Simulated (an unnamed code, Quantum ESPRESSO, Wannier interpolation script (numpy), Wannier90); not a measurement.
## Turning the moments of 2H MoCl2 monolayer

Aim: see how the Hall vector of 2H MoCl2 monolayer follows the direction of the moments.

Method: PBE, plane waves, spinors with spin–orbit coupling; Wannier interpolation on the unnamed code's states.

## Step 1: Set-up

The cell holds 3 atoms: 1 Mo and 2 Cl. Cell: a = 3.261 Å, b = 3.261 Å, c = 16.320 Å, α = 90.0°, β = 90.0°, γ = 120.0°. own sheet built from covalent radii, 13 A of vacuum; start for a relaxation. Vacuum lies along c.

 

## Step 2: Coarse relaxation

The built sheet is only a guess, so atoms and in-plane cell are relaxed first, cheaply: no spin–orbit coupling and a coarse mesh. The height of the cell is held.

input.yaml

```yaml
crystal:
  lattice:
    - [3.26144, 0.0, 0.0]
    - [-1.63072, 2.82449, 0.0]
    - [0.0, 0.0, 16.32]
  atoms:
    - { symbol: Mo, position: [0.0, 0.0, 0.5], spin: 2.0 }
    - { symbol: Cl, position: [0.33333333, 0.66666667, 0.60158297] }
    - { symbol: Cl, position: [0.33333333, 0.66666667, 0.39841703] }
magnetization:
  spin_polarized: true
kpoints:
  mp_grid: { grid: [6, 6, 1] }
scf:
  occupations: { method: fermi_dirac, width: 0.05 }
  max_iter: 100
hamiltonian:
  xc: pbe
relax:
  adjacent_minimum: "off"
  f_tol: 0.05
  max_steps: 40
  cell: { fix: [c, alpha, beta] }
```

Command:

```sh
$ dft run input.yaml --threads 4 --pin off --max-ram 10240MiB --backend cpu --events-out ev --progress --plain --runs-dir out
```

Numbers of over 12 decimals in the logs are rounded to 6 here.

The log of the run:

```text
Engine: dft, aarch64-unknown-linux-gnu
Pseudopotentials: kind: paw
Pseudopotential: Mo, paw, valence charge 14, recommended cutoff 420 eV (normal), Mo.paw
Pseudopotential: Cl, paw, valence charge 7, recommended cutoff 420 eV (normal), Cl.paw
Functional definition: PBE
  parameter kappa = 0.804
  parameter beta = 0.066725
[...]
cell:  # Å, volume = 140.6519 Å³
    - [3.154623, 0, 0]
    - [-1.577311, 2.731983, 0]
    - [0, 0, 16.32]
  atoms:
    - { symbol: Mo, position: [3.700743442989876e-17, 3.2895496857430816e-17, 0.5] }
    - { symbol: Cl, position: [0.333333, 0.666667, 0.608242] }
    - { symbol: Cl, position: [0.333333, 0.666667, 0.391758] }
[key lines of the parts left out:]
SCF converged after 7 iterations
Magnetization: 0.7938 μB (14.3969 up, 13.6031 down)
Free energy (F): -7115.693077 eV
Fermi energy:    2.132048 eV
P = ⅓ Tr σ = 0.0188 GPa (0.188 kbar)
```

Wall time 8.3 s (4 threads of Arm Neoverse V1, shared host); peak memory 0.42 GiB; 29 s of CPU time.

Relaxation path:

| step | energy less that of the first step (eV) | largest force component (eV/Å) | pressure (GPa) | volume (Å³) |
| --- | --- | --- | --- | --- |
| 1 | 0.0000 | 0.6058 | 0.24 | 150.34 |
| 2 | -0.0829 | 0.1436 | -0.27 | 138.87 |
| 3 | -0.0864 | 0.0354 | 0.03 | 139.70 |
| 4 | -0.0860 | 0.0744 | 0.06 | 141.74 |
| 5 | -0.0872 | 0.0000 | 0.02 | 140.65 |
| 6* | -0.0869 | 0.0001 | 0.02 | 140.65 |

Relaxation steps marked * repeat the geometry before them on a plane-wave basis chosen anew for their cell, so energy and pressure can jump there. Relaxation step 4 was tried and not accepted.

Forces are held to the 12 operations that the run works with; a distortion that breaks them can't arise in this run.

| cell as run | before | after | change |
| --- | --- | --- | --- |
| a (Å) | 3.261 | 3.155 | -3.3 % |
| b (Å) | 3.261 | 3.155 | -3.3 % |

The atoms that moved most (Å, along periodic axes as changes of fractional coordinates times the final cell, across vacuum about the mean position):

| atom | dx | dy | dz | length |
| --- | --- | --- | --- | --- |
| Cl2 | 0.000 | 0.000 | 0.109 | 0.109 |
| Cl3 | 0.000 | 0.000 | -0.109 | 0.109 |

Final coordinates:

```cif
data_structure
_symmetry_space_group_name_H-M 'P 1'
_symmetry_Int_Tables_number 1
_cell_length_a 3.1546
_cell_length_b 3.1546
_cell_length_c 16.3200
_cell_angle_alpha 90.000
_cell_angle_beta 90.000
_cell_angle_gamma 120.000
_cell_volume 140.65
loop_
_atom_site_label
_atom_site_type_symbol
_atom_site_fract_x
_atom_site_fract_y
_atom_site_fract_z
_atom_site_occupancy
Mo1 Mo 0.00000 0.00000 0.50000 1
Cl2 Cl 0.33333 0.66667 0.60824 1
Cl3 Cl 0.33333 0.66667 0.39176 1
```

## Step 3: Relaxation

A finer mesh and a tighter force limit carry the relaxation on; a new start also renews the basis for the changed cell.

input.yaml, the sections that differ from step 2:

```yaml
crystal:
  lattice:
    - [3.1546225185, 0.0, 0.0]
    - [-1.5773112592, 2.7319832404, 0.0]
    - [0.0, 0.0, 16.32]
  atoms:
    - { symbol: Mo, position: [0.0, 0.0, 0.5], spin: 2.0 }
    - { symbol: Cl, position: [0.3333333333, 0.6666666667, 0.6082419253] }
    - { symbol: Cl, position: [0.3333333333, 0.6666666667, 0.3917580747] }
kpoints:
  mp_grid: { grid: [9, 9, 1] }
relax:
  adjacent_minimum: "off"
  f_tol: 0.01
  max_steps: 60
  cell: { fix: [c, alpha, beta] }
# magnetization, scf, hamiltonian: as in step 2
```

The log of the run:

```text
[...]
Crystal: 3 atoms, lattice volume = 140.652 Å³
Basis set: ecut = 420 eV, 2731 PW (Γ), exchange–correlation on 48×48×240 points (8 copies of the dense FFT grid, shifted against one another)
Bands: 19, of which v1, the nominal top of the filled ones, is band 14 counted from 1 (13 counted from 0)
Symmetry: 12 space group operations
[...]
--- Relaxed structure (2 steps of the walk, 2 accepted, 1 SCFs on fresh bases) ---
[...]
cell:  # Å, volume = 139.1458 Å³
    - [3.137687, -2.8712625000431278e-11, 0.0]
    - [-1.568843, 2.717317, 0.0]
    - [0.0, 0.0, 16.32]
  atoms:
    - { symbol: Mo, position: [0.0, -2.8783559898885975e-17, 0.5] }
    - { symbol: Cl, position: [0.333333, 0.666667, 0.608893] }
    - { symbol: Cl, position: [0.333333, 0.666667, 0.391107] }
[key lines of the parts left out:]
SCF converged after 5 iterations
Magnetization: 0.5437 μB (14.2719 up, 13.7281 down)
Free energy (F): -7115.716568 eV
Fermi energy:    2.187125 eV
P = ⅓ Tr σ = 0.0070 GPa (0.070 kbar)
```

It took 6.4 s on 4 threads; peak memory 0.44 GiB.

The steps of the relaxation:

| step | energy less that of the first step (eV) | largest force component (eV/Å) | pressure (GPa) | volume (Å³) |
| --- | --- | --- | --- | --- |
| 1 | 0.0000 | 0.0200 | -0.12 | 140.65 |
| 2 | -0.0013 | 0.0018 | 0.01 | 139.15 |
| 3* | -0.0013 | 0.0018 | 0.01 | 139.15 |

Relaxation steps marked * repeat the geometry before them on a plane-wave basis chosen anew for their cell, so energy and pressure can jump there.

Forces are held to the 12 operations that the run works with; a distortion that breaks them can't arise in this run.

| cell as run | before | after | change |
| --- | --- | --- | --- |
| a (Å) | 3.155 | 3.138 | -0.5 % |
| b (Å) | 3.155 | 3.138 | -0.5 % |

The atoms that moved most (Å, along periodic axes as changes of fractional coordinates times the final cell, across vacuum about the mean position):

| atom | dx | dy | dz | length |
| --- | --- | --- | --- | --- |
| Cl3 | 0.000 | 0.000 | -0.011 | 0.011 |
| Cl2 | 0.000 | 0.000 | 0.011 | 0.011 |

Final coordinates:

```xyz
3
Lattice="3.1377 0.0000 0.0000 -1.5688 2.7173 0.0000 0.0000 0.0000 16.3200" Properties=species:S:1:pos:R:3
Mo    0.0000    0.0000    8.1600
Cl    0.0000    1.8115    9.9371
Cl    0.0000    1.8115    6.3829
```

The net moment goes from 0.79 to 0.54 μB between the two meshes, so the state isn't converged in the mesh.

The relaxations use PAW potentials, the runs below norm-conserving ones.

## Step 4: SCF on spinors, the unnamed code

Anomalous and spin Hall currents need spin–orbit coupling here, so the states are spinors from the start. The run fixes the density and the energy scale for the windows of the Wannier step. With the coupling on, the direction of the moments lowers the symmetry and decides which components may be finite. A path through the zone is solved too, as a test for the model.

Starting order: parallel moments, majority spin along (0.00, 0.00, 1.00).

input.yaml

```yaml
crystal:
  lattice:
    - [3.1376869375, 0.0, 0.0]
    - [-1.5688434687, 2.717316597, 0.0]
    - [0.0, 0.0, 16.32]
  atoms:
    - { symbol: Mo, position: [0.0, 0.0, 0.5], spin: 2.0, spin_axis: [0.0, 0.0, 1.0] }
    - { symbol: Cl, position: [0.3333333333, 0.6666666667, 0.608893038] }
    - { symbol: Cl, position: [0.3333333333, 0.6666666667, 0.391106962] }
kpoints:
  mp_grid: { grid: [8, 8, 1] }
  band_path:
    path:
      - [0.0, 0.0, 0.0]
      - [0.5, 0.0, 0.0]
      - [0.3333333333, 0.3333333333, 0.0]
      - [0.0, 0.0, 0.0]
    npoints: 15
scf:
  occupations: { method: fermi_dirac, width: 0.05 }
  n_extra_bands: 10
  max_iter: 120
hamiltonian:
  xc: pbe
  pseudopotentials: { kind: nc_fr }
magnetization:
  noncollinear: true
  spin_orbit: true
basis:
  ecutwfc: 870.0
output:
  write_bands: true
  eigenvalues: true
checkpoint:
  write: ck
```

The log of the run:

```text
Warning: basis.ecutwfc = 870 eV is below the records' recommended 1088.45545 eV, and the density's cutoff is lower with it unless basis.ecutrho_ratio is high enough to keep the records' density cutoff: compare with a run at a higher cutoff
[...]
Crystal: 3 atoms, lattice volume = 139.146 Å³
Basis set: ecut = 870 eV, 8089 PW (Γ)
[...]
k-point 0: bands = [... 24 lower, -0.7170, -0.5241, 1.4879, 1.5772, 1.7097, 1.8148, 2.0758, 2.1918, ... 6 higher]
  k-point 1: bands = [... 24 lower, -0.6301, -0.4263, 1.2906, 1.5195, 1.6340, 1.8819, 2.0966, 2.3445, ... 6 higher]
  k-point 2: bands = [... 24 lower, -0.6623, -0.4404, 1.3754, 1.5992, 2.0671, 2.2818, 2.3752, 2.6424, ... 6 higher]
  k-point 14: bands = [... 24 lower, 0.2329, 0.5563, 2.1684, 2.2765, 2.4877, 2.5560, 2.9909, 3.1141, ... 6 higher]
[key lines of the parts left out:]
SCF converged after 18 iterations
Magnetization: |M| = 0.5587 μB,  M = (-0.0000, +0.0000, +0.5587) μB
Free energy (F): -2805.350808 eV
Fermi energy:    2.224562 eV
```

Run time: 59 s. Hardware: 4 threads; peak memory 1.4 GiB.

Read from the output:

| Property | Result |
| --- | --- |
| Fermi energy | 2.225 eV |
| magnetization | 0.5587 μB |

The largest moment ends at 0.37 μB, far under the largest typed one.

The cutoff lies under the one recommended for these potentials, to save time; total energies need not be converged at it.

## Step 5: Topological invariants

The run restarts from the converged density, follows the filled states over planes of the zone, and reads parities where the symmetry of the state allows it.

input.yaml, the sections that differ from step 4:

```yaml
kpoints:
  mp_grid: { grid: [8, 8, 1] }
checkpoint:
  read: ck
output:
  topological_invariants: true
# crystal, scf, hamiltonian, magnetization, basis: as in step 4
```

The log of the run:

```text
[...]
Crystal: 3 atoms, lattice volume = 139.146 Å³
Basis set: ecut = 870 eV, 8089 PW (Γ)
Bands: 38, of which v1, the nominal top of the filled ones, is band 28 counted from 1 (27 counted from 0)
Symmetry: 6 space group operations + 6 with time reversal
[...]
k-points: 15 of 64 (time reversal used)
[...]
smallest direct gap kept (no minimum is searched for): 3.53e-4 eV, known to 9.8e-4 eV, at k = (0.0664, 0.8936, 0.0000) in reciprocal vectors
  plane       C
  k3 = 0      –   in a cell that reaches it, or an image of one, bands 28 and 29 are not found separated: smallest gap kept 3.53e-4 eV, known to 9.8e-4 eV, at k = (0.0664, 0.8936, 0.0000) in reciprocal vectors
[key lines of the parts left out:]
Converged-ψ floor refinement (derivative, response, wavefunction or occupation consumer): ⟨swp⟩=10.7  Hψ=3300  notcnv=0
SCF converged after 3 iterations
Magnetization: |M| = 0.5587 μB,  M = (-0.0000, -0.0000, +0.5587) μB
Free energy (F): -2805.350808 eV
Fermi energy:    2.224496 eV
```

Elapsed: 63 s, on 4 threads; peak memory 3.4 GiB.

Planes of the zone:

| normal | place | result |
| --- | --- | --- |
| b3 | centre | bands touch or are unresolved |

The lowest 28 bands and the next ones touch, or come too close for this mesh to tell, so no index of the whole zone is read.

## Step 6: The Wannier set

The dense sums are done on a tight-binding model made from this coarse mesh. The frozen window covers the Fermi energy, where the model has to be best; the outer window reaches high to give the trial orbitals states to project on.

Trial orbitals: Mo 5s, Mo 4d, Cl 3s and Cl 3p (28 spinor functions). The windows are counted from the Fermi energy of the run before: outer to 10.5 eV above it, frozen to 2.2 eV.

input.yaml, the sections that differ from step 5:

```yaml
checkpoint:
  read: ck
  post_process_only: true
output:
  wannier:
    kmesh: [5, 5, 1]
    projections:
      - { species: Mo, l: s, shell: 5 }
      - { species: Mo, l: d, shell: 4 }
      - { species: Cl, l: s, shell: 3 }
      - { species: Cl, l: p, shell: 3 }
    seedname: w
    disentanglement:
      window: [-16.38, 12.69]
      frozen_window: [-16.38, 4.45]
      conv_tol: 1.0e-07
      mix: 0.5
    minimise: true
    conv_tol: 1.0e-05
    max_iter: 1500
    write_tb: true
    ahc: { kmesh: [20, 20, 1], sigma_tolerance_s_per_cm: 10.0 }
# crystal, kpoints, scf, hamiltonian, magnetization, basis: as in step 5
```

The log of the run:

```text
[...]
Crystal: 3 atoms, lattice volume = 139.146 Å³
Basis set: ecut = 870 eV, 8089 PW (Γ)
Bands: 38, of which v1, the nominal top of the filled ones, is band 28 counted from 1 (27 counted from 0)
Symmetry: 6 space group operations + 6 with time reversal
[...]
k-points: 15 of 64 (time reversal used)
Projection manifold: j_resolved (fully-relativistic pseudo-atomic orbitals)
[...]
WARN: <dir> 300 periodic images of 300 elements of H(R) lie 4.88e-4 to 1.95e-3 Å beyond their element's nearest image, near the 9.77e-4 Å window within which an element is shared among its images; whether they share it moves the interpolated H(k) by 2.3e-2 eV (Frobenius norm, root mean square over the Brillouin zone); at the model's own mesh points H(k) does not change
[key lines of the parts left out:]
Magnetization: |M| = 0.5587 μB,  M = (-0.0000, -0.0000, +0.5587) μB
Free energy (F): -2805.350808 eV
Fermi energy:    2.224562 eV
```

It took 54 s on 4 threads; peak memory 1.2 GiB; 3.5 min of CPU time.

Numbers from this step:

| Item | Value |
| --- | --- |
| gauge-invariant spread | 27.19 Å² |
| total spread | 31.93 Å² |
| line searches of the spread | 119 |
| subspace iterations | 66 |

The run warns that some states missed the solver's threshold; the test on the path below shows whether that reached the model.

## Step 7: Sums over the zone

Now the model is summed over the zone. Several meshes show the convergence; the finer ones use the symmetry of the state to skip equivalent points.

A script picks the subspace from the projections, lowers the spread by a short descent, and takes spin and orbital operators from the orthonormalised projections. Pairs of states closer than 0.02 eV are damped in the spin and orbital sums (the key broadening serves the optics alone). Meshes are rounded to multiples of the Wannier mesh, and the results are averaged over the point group, which imposes its zeros and equalities. The tops of the windows are set anew from the energies on the Wannier mesh. The cell holds 16.3 Å along the normal, vacuum included. Logs give S/cm of that cell; tables and results give the sheet's conductance, and components with a current or field along the normal have no meaning. The axis is that of the majority spin, which the programs print as a positive magnetization.

berry.in

```
seed = w
model = projections
fermi_energy = 2.22456
temperature = 300
threads = 4
electrons = 20
moments = -0.000 0.000 0.368  -0.000 -0.000 0.036  -0.000 0.000 0.036
meshes = 60 60 1  130 130 1  195 195 1
reduce_mesh = true
outer_window = -16.38 12.58
frozen_window = -16.38 4.70
subspace_iterations = 15
spread_steps = 150
start = atomic
broadening = 0.1
plane = -0.5 -0.5 -0.0  1 0 0  0 1 0
plane_points = 61
node_window = 0.2
node_mesh = 14
tight_binding_limit = true
bands_file = bands.tsv
path = 0 0 0  0.5 0 0  0.33333333 0.33333333 0  0 0 0
check_window = 1.5
```

Command:

```sh
$ python berry.py berry.in
```

The log of the run:

```text
Wannier interpolation of Berry-phase quantities

 bands 58, functions 28, k-points 25 (5 5 1), neighbours 8
 states in the outer window: 46 to 49; frozen: 26 to 27
 subspace: Omega_I = 27.7634 A^2 after 15 iterations; least singular value of the projections 8.75e-02; spread descent 150 steps; share on the trial orbitals 0.9664
 total spread 32.7632 A^2
   n      centre (A)                     spread (A^2)
   1    0.0000    0.0320    8.1600     1.3351
   2    0.0002    0.0393    8.1600     1.2820
   3    0.0462    0.0518    8.1600     1.3116
   4   -0.0492    0.0509    8.1600     1.3258
   5    0.0002    0.0107    8.1600     1.3041
   6    0.0000    0.0099    8.1600     1.3520
[...]
sums are averaged over 12 operations of the point group (6 with time reversal)
 Fermi level of the model for 20 electrons at 300 K: 2.2063 eV (-18 meV from the typed one)

 bands on the path within 1.5 eV of the Fermi level: miss against the run's own, r.m.s. 12.3 meV, largest 60 meV (718 levels)
 model ready after 4 s

 anomalous Hall conductivity at the Fermi level (S/cm)
   mesh            T = 0: yz          zx          xy    |  T: yz          zx          xy       seconds   points summed
   60   60    1          0.0         0.0       -40.9  |         0.0         0.0        -5.3       1.5      3600
  130  130    1          0.0         0.0       -40.3  |         0.0         0.0        -7.7       1.3      3150
  195  195    1          0.0         0.0       -38.9  |         0.0         0.0        -7.8       2.8      6850
 mesh 60 60 1: spin Hall z:xy x:yz y:zx     185.9      -1.3     -23.5; orbital     973.1    -329.5     374.9; Nernst   0.000   0.000   0.258
 mesh 130 130 1: spin Hall z:xy x:yz y:zx     188.2      -1.2     -22.4; orbital     972.0    -329.2     376.5; Nernst   0.000   0.000   0.249
 mesh 195 195 1: spin Hall z:xy x:yz y:zx     188.1      -1.2     -22.5; orbital     971.9    -329.2     376.1; Nernst   0.000   0.000   0.248
 without the off-diagonal position elements, mesh 130 130 1, at T:         0.0         0.0        -9.2
 largest part removed by the averaging on the shifted mesh 60 60 1 (noise of model and mesh): ahc 0, shc 2, ohc 11

 at the Fermi level, T = 300 K: states below 20.000, density of states 3.273 /eV a cell
 anomalous Nernst conductivity yz zx xy (A/(m K)):     0.000     0.000     0.248
 plasma energies xx yy zz (eV):    3.040    3.040    0.000
 spin moment of the model (muB):    0.000    0.000    0.459
 orbital moment about the atoms (muB):   0.0000   0.0000  -0.0521
 spin Hall conductivity ((hbar/e) S/cm); rows current, columns field
   x         0.0        0.0        0.0
             0.0        0.0       -1.2
             0.0       22.5        0.0
   y         0.0        0.0        1.2
             0.0        0.0        0.0
           -22.5        0.0        0.0
   z         0.0      188.1        0.0
          -188.1        0.0        0.0
             0.0        0.0        0.0
 orbital (atom-centred) Hall conductivity ((hbar/e) S/cm); rows current, columns field
   x         0.0        0.0        0.0
             0.0        0.0     -329.2
             0.0     -376.1        0.0
   y         0.0        0.0      329.2
             0.0        0.0        0.0
           376.1        0.0        0.0
   z         0.0      971.9        0.0
          -971.9        0.0        0.0
             0.0        0.0        0.0
[...]
curvature map on 61 x 61 points: largest |Omega| x y z (A^2)        0.5        0.4       99.5

 touching points of neighbouring bands within 0.2 eV: 11 found (1 s; the search isn't exhaustive)
    k (fractional)              lower band  E-EF (eV)  Chern number
  -0.1760  -0.4387   0.0000       19       0.162 line or unresolved
  -0.1618   0.2862   0.0000       21       0.016 line or unresolved
   0.1626   0.4564   0.0000       19       0.152 line or unresolved
   0.1001   0.2037   0.0000       21       0.124 line or unresolved
  -0.0432   0.3140   0.0000       21       0.177 line or unresolved
   0.2966  -0.0874   0.0000       21       0.071 line or unresolved
   0.2779   0.3022   0.0000       19      -0.113 line or unresolved
  -0.0975  -0.1942   0.0000       21       0.047 line or unresolved
   0.1320  -0.2989   0.0000       21       0.100 line or unresolved
  -0.3024   0.1111   0.0000       21       0.117 line or unresolved
  -0.2656  -0.3159   0.0000       19      -0.051 line or unresolved

 done after 14 s
```

It took 14 s on 4 threads; peak memory 0.15 GiB.

The model's spin moment lies too far from the self-consistent one (limit: 5 % plus 0.06 μB), so its sums are not taken as properties.

Numbers from this step:

* least singular value of the projections: 0.08749
* miss along the path near the Fermi energy, r.m.s.: 0.01227 eV
* miss along the path near the Fermi energy, largest: 0.06040 eV

(Continued in part 2 of 2.)

[Logs and program files are shortened in this print: banners, set-up blocks, solver, clock and traceback lines can be left out without a mark of their own.]

[Logs are printed without paths, hosts, clocks, repeated set-up lines and the standing remarks that a program may print on its own settings, such as how far it seeks lower states.]

[Hosts, paths, dates, database ids (printed as entryN), source tags and the programs' standing remarks are cut or masked in the printed files.]

[Where a cell is said to come from a database of computed structures, the database is the Materials Project.]

[Lattice constants of own cells that a recipe calls measured were typed without a cited source.]

[This study's Quantum ESPRESSO runs used version 7.5.]
